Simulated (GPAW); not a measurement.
# Work function of alpha-Ga2Se3 ferroelectric layer monolayer at several levels, part 2 of 2

Wanted: work functions and dipole of alpha-Ga2Se3 ferroelectric layer monolayer, with the cost of each level. Where a layer proves gapped, the work function hangs on where the smearing puts the Fermi level, and the band edges take its place.

GPAW 26.7.0; GPAW, PAW setups; layer in a repeated cell with vacuum, relaxation of atoms and in-plane cell (the session's first sound run).

So far, upper work function (eV): step 3 (plane waves, PBE) 5.57; step 4 (revPBE) 5.47; step 5 (GPAW, PAW setups) 5.80; step 6 (LDA) 5.83; step 7 (RPBE) 5.47.

### Step 8. Self-consistent run: xc = "vdW-DF2"

Level of this step: GPAW, PAW setups; slab in vacuum (GPAW).

The same geometry under vdW-DF2, to see how far the functional moves the levels against the vacuum (the van der Waals functionals take revPBE setups).

File run.py:

```python
import json
import numpy as np
from ase import Atoms
from gpaw import GPAW, PW

slab = Atoms(
    ['Se', 'Ga', 'Se', 'Ga', 'Se'],
    positions=[
        [-0.00000, 0.00000, 7.00000],
        [0.00000, 2.21846, 8.15283],
        [0.00000, 2.21846, 10.52632],
        [1.92124, 1.10922, 12.11846],
        [0.00000, 0.00000, 13.37300]],
    cell=[[3.84247, 0.0, 0.0], [-1.92124, 3.32768, 0.0], [0.0, 0.0, 20.373]],
    pbc=[True, True, False])

slab.calc = GPAW(mode=PW(400), xc='vdW-DF2', kpts={'size': (9, 9, 1), 'gamma': True},
                 occupations={'name': 'fermi-dirac', 'width': 0.05}, nbands='200%',
                 convergence={'density': 1e-05}, maxiter=200,
                 poissonsolver={'dipolelayer': 'xy'},
                 symmetry={'tolerance': 1e-3}, txt='slab.txt')
result = {}
energy = slab.get_potential_energy()
fermi = slab.calc.get_fermi_level()
v = slab.calc.get_electrostatic_potential().mean((0, 1)) - fermi
n = slab.calc.get_pseudo_density().mean((0, 1))
L = slab.cell[2, 2]
z = np.arange(len(v)) * L / len(v)
low, high = slab.positions[:, 2].min(), slab.positions[:, 2].max()
below, above = np.interp([low - 4.8, high + 4.8], z, v)
slopes = [np.interp(x, z, np.gradient(v, z)) for x in (low - 4.8, high + 4.8)]
eps = np.array([[slab.calc.get_eigenvalues(k, s) for k in range(len(slab.calc.get_ibz_k_points()))]
                for s in range(slab.calc.get_number_of_spins())]) - fermi
top, bottom = eps[eps < 0].max(), eps[eps > 0].min()
dipole = slab.get_dipole_moment()[2]
print(f'energy {energy:.4f} eV, Fermi level {fermi:.4f} eV, dipole {dipole:.5f} e A')
print(f'potential 4.8 A off the faces, from the Fermi level: lower {below:.4f} eV, upper {above:.4f} eV')
print(f'slope of the potential there: lower {slopes[0]:.5f}, upper {slopes[1]:.5f} eV/A')
print(f'nearest levels on the mesh: {top:.4f} and {bottom:.4f} eV')
print('magnetic moment', round(slab.get_magnetic_moment(), 3))
result.update(energy=energy, fermi=fermi, dipole=dipole, below=below, above=above, slopes=slopes, edges=[top, bottom],
              z=z.tolist(), v=v.tolist(), n=n.tolist(), positions=slab.positions.tolist(),
              forces=slab.get_forces(apply_constraint=False).tolist(), moments=slab.get_magnetic_moments().tolist())
json.dump(result, open('result.json', 'w'))
```

Command:

```
$ OMP_NUM_THREADS=1 OPENBLAS_NUM_THREADS=1 python run.py
```

Log:

```text
energy -337.7412 eV, Fermi level -0.6203 eV, dipole -0.07748 e A
potential 4.8 A off the faces, from the Fermi level: lower 4.8611 eV, upper 5.9567 eV
slope of the potential there: lower -0.00047, upper 0.00043 eV/A
nearest levels on the mesh: -0.4769 and 0.3568 eV
magnetic moment 0.0
```

The job ended after 34 s (1 thread of AMD EPYC 9R14 (Zen 4), shared host; peak memory 0.37 GiB).

Numbers from this step:

| Property | Result |
| --- | --- |
| dipole along the normal | -0.07748 e·Å |
| levels nearest the Fermi level on the mesh | -0.4769, 0.3568 eV from the Fermi level |
| upper work function | 5.957 eV |
| lower work function | 4.861 eV |
| upper ionisation energy | 6.434 eV |

The electrostatic potential energy of an electron (without an applied field's), less the Fermi level, planar mean by z:

z (Å), electrostatic potential energy of an electron (without an applied field's), less the Fermi level, planar mean (eV) and a bar from the least value:
```
      0.0        5.4 #############################
      0.5        4.9 ############################
      1.0        4.9 ############################
      1.5        4.9 ############################
      2.0        4.9 ############################
      2.5        4.9 ############################
      3.0        4.9 ############################
      3.5        4.9 ############################
      4.0        4.9 ############################
      4.5        4.8 ############################
      5.0        4.7 ############################
      5.5        4.3 ############################
      6.0        2.5 #########################
      6.5       -4.3 ################
      7.0      -15.7 
      7.5       -9.0 #########
      8.0       -9.5 #########
      8.5       -5.8 ##############
      9.0        0.6 #######################
      9.5        2.0 #########################
     10.0       -2.9 ##################
     10.5      -13.5 ###
     11.0       -5.2 ###############
     11.5       -2.9 ##################
     12.0       -8.3 ##########
     12.5       -6.6 #############
     13.0       -8.9 #########
     13.5      -12.8 ####
     14.0       -0.6 #####################
     14.5        4.3 ############################
     15.0        5.5 #############################
     15.5        5.9 ##############################
     16.0        5.9 ##############################
     16.5        5.9 ##############################
     17.0        6.0 ##############################
     17.5        6.0 ##############################
     18.0        6.0 ##############################
     18.5        6.0 ##############################
     19.0        6.0 ##############################
     19.5        6.0 ##############################
     20.0        5.9 ##############################
```

The highest filled level lies 0.477 eV under the Fermi level, so the ionisation energy from the upper face is 5.957 + 0.477 = 6.434 eV, against 6.101 eV in the base run.

### Step 9. Real-space grid: mode = "fd"

A real-space grid is a second complete basis, so it checks the plane-wave result.

run.py, as its differences from that of step 8:

```diff
@@ -3,3 +3,3 @@
 from ase import Atoms
-from gpaw import GPAW, PW
+from gpaw import GPAW
 
@@ -16,3 +16,3 @@
 
-slab.calc = GPAW(mode=PW(400), xc='vdW-DF2', kpts={'size': (9, 9, 1), 'gamma': True},
+slab.calc = GPAW(mode='fd', h=0.18, xc='PBE', kpts={'size': (9, 9, 1), 'gamma': True},
                  occupations={'name': 'fermi-dirac', 'width': 0.05}, nbands='200%',
```

Log:

```text
energy -18.8063 eV, Fermi level -4.9993 eV, dipole -0.08072 e A
potential 4.8 A off the faces, from the Fermi level: lower 4.4281 eV, upper 5.5705 eV
slope of the potential there: lower -0.00010, upper 0.00009 eV/A
nearest levels on the mesh: -0.5298 and 0.4099 eV
magnetic moment 0.0
```

It took 82 s on 1 thread; peak memory 0.56 GiB.

Numbers from this step:

| Quantity | Value |
| --- | --- |
| dipole along the normal | -0.08072 e·Å |
| levels nearest the Fermi level on the mesh | -0.5298, 0.4099 eV from the Fermi level |
| upper work function | 5.570 eV |
| lower work function | 4.428 eV |
| upper ionisation energy | 6.100 eV |

The highest filled level lies 0.530 eV under the Fermi level, so the ionisation energy from the upper face is 5.570 + 0.530 = 6.100 eV, against 6.101 eV in the base run.

### Step 10. Atomic orbitals: mode = "lcao"

Atom-centred orbitals end a few angstrom from the surface, which tests how much the density's tail matters.

run.py, as its differences from that of step 9:

```diff
@@ -16,4 +16,4 @@
 
-slab.calc = GPAW(mode='fd', h=0.18, xc='PBE', kpts={'size': (9, 9, 1), 'gamma': True},
-                 occupations={'name': 'fermi-dirac', 'width': 0.05}, nbands='200%',
+slab.calc = GPAW(mode='lcao', basis='dzp', h=0.18, xc='PBE', kpts={'size': (9, 9, 1), 'gamma': True},
+                 occupations={'name': 'fermi-dirac', 'width': 0.05}, nbands='120%',
                  convergence={'density': 1e-05}, maxiter=200,
```

Log:

```text
energy -17.9829 eV, Fermi level -4.7724 eV, dipole -0.08663 e A
potential 4.8 A off the faces, from the Fermi level: lower 4.1595 eV, upper 5.3854 eV
slope of the potential there: lower 0.00000, upper 0.00000 eV/A
nearest levels on the mesh: -0.5312 and 0.4114 eV
magnetic moment 0.0
```

Run time: 72 s. Hardware: 1 thread; peak memory 0.32 GiB.

This step gave:

* dipole along the normal: -0.08663 e·Å
* levels nearest the Fermi level on the mesh: -0.5312, 0.4114 eV from the Fermi level
* upper work function: 5.385 eV
* lower work function: 4.159 eV
* upper ionisation energy: 5.917 eV

The electrostatic potential energy of an electron (without an applied field's), less the Fermi level, planar mean oscillates, so the rows of the table below give means over windows of 1 Å about each position, cut where the curve ends. Its maxima inside the range that stand out by 2 % of the span (Å: eV): 7.6: -8.44, 9.4: 2.08, 11.4: -2.36, 12.6: -5.97. Its minima: 7.0: -16.1, 8.1: -9.96, 10.6: -13.5, 12.1: -8.88, 13.4: -14.5.

Table of electrostatic potential energy of an electron (without an applied field's), less the Fermi level, planar mean by z; means over each step:

| z (Å) | electrostatic potential energy of an electron (without an applied field's), less the Fermi level, planar mean (eV) |
| --- | --- |
| 0 | 4.22 |
| 1 | 4.16 |
| 2 | 4.16 |
| 3 | 4.16 |
| 4 | 4.16 |
| 5 | 4.07 |
| 6 | 1.31 |
| 7 | -12.0 |
| 8 | -8.82 |
| 9 | -0.351 |
| 10 | -4.21 |
| 11 | -6.63 |
| 12 | -6.89 |
| 13 | -9.75 |
| 14 | -2.19 |
| 15 | 5.02 |
| 16 | 5.38 |
| 17 | 5.39 |
| 18 | 5.39 |
| 19 | 5.39 |
| 20 | 5.39 |

The highest filled level lies 0.531 eV under the Fermi level, so the ionisation energy from the upper face is 5.385 + 0.531 = 5.917 eV, against 6.101 eV in the base run.

### Step 11. Cost and result by level

Times are for 1 thread of AMD EPYC 9R14 (Zen 4), shared host. The runs compared:

| no. | run | upper ionisation energy (eV) | time | memory (GiB) |
| --- | --- | --- | --- | --- |
| 1 | pw | 6.101 | 21 s | 0.21 |
| 2 | revPBE | 6.033 | 21 s | 0.21 |
| 3 | optPBE vdW | 6.329 | 30 s | 0.37 |
| 4 | LDA | 6.287 | 20 s | 0.2 |
| 5 | RPBE | 6.044 | 21 s | 0.21 |
| 6 | vdW DF2 | 6.434 | 34 s | 0.37 |
| 7 | fd | 6.100 | 82 s | 0.56 |
| 8 | lcao | 5.917 | 72 s | 0.32 |

### Step 12. Side by side

Results and costs are gathered.

This step: comparison of work functions, dipole and cost (GPAW 26.7.0).

Ladder, by row:

| step | code | work function, upper (eV) | work function, lower (eV) | dipole (e Å) | wall time (s) | peak memory (GiB) | threads |
| --- | --- | --- | --- | --- | --- | --- | --- |
| pw | GPAW | 5.571 | 4.427 | -0.08084 | 20.99 | 0.21 | 1 |
| revPBE | GPAW | 5.468 | 4.304 | -0.08233 | 21.1 | 0.21 | 1 |
| optPBE-vdW | GPAW | 5.796 | 4.651 | -0.08103 | 29.76 | 0.37 | 1 |
| LDA | GPAW | 5.834 | 4.737 | -0.0776 | 19.62 | 0.2 | 1 |
| RPBE | GPAW | 5.472 | 4.301 | -0.08278 | 21.04 | 0.21 | 1 |
| vdW-DF2 | GPAW | 5.957 | 4.861 | -0.07748 | 33.72 | 0.37 | 1 |
| fd | GPAW | 5.57 | 4.428 | -0.08072 | 81.82 | 0.56 | 1 |
| lcao | GPAW | 5.385 | 4.159 | -0.08663 | 71.78 | 0.32 | 1 |

### Step 13. Outcome

```
work function, upper and lower face (Fermi level placed in the gap by the smearing) : 5.571 and 4.427 eV
ionisation energy from the upper face (highest filled level on the mesh)            : 6.10 eV
electron affinity from the upper face (lowest empty Kohn-Sham level on the mesh)    : 5.16 eV
dipole along the normal                                                             : -0.0808 e Å
```

What this shows: With plane waves and PBE the ionisation energy from the upper face is 6.10 eV and the Kohn-Sham electron affinity 5.16 eV. The two faces differ by 1.1 eV, the step that the slab's dipole makes (e p/(ε0 A) gives 1.1 eV), so the dipole layer is needed. The levels nearest the Fermi level on the mesh lie 0.941 eV apart, so the slab is gapped there: the smearing puts the Fermi level inside the gap, and from either face the ionisation energy is the work function plus 0.53 eV. Both are Kohn-Sham levels on the mesh, and semilocal gaps are too small, so the affinity tends to come out too large and the ionisation energy too small. Work functions of a gapped slab move with the place of the Fermi level in the gap; over the runs without a planted fault the highest filled level on the mesh lies 5.92 (lcao) to 6.43 eV (vdW-DF2) under the upper vacuum level. The relaxation of atoms and cell ran in a fully periodic cell without the dipole layer, so the atoms of this polar layer felt a small spurious field. The layer's cell and atoms come from the relaxation; spin-orbit coupling and temperature are left out.

[Logs are printed without paths, hosts, clocks, repeated set-up lines and the standing remarks that a program may print on its own settings, such as how far it seeks lower states.]

[Hosts, paths, dates, database ids (printed as entryN), source tags and the programs' standing remarks are cut or masked in the printed files.]
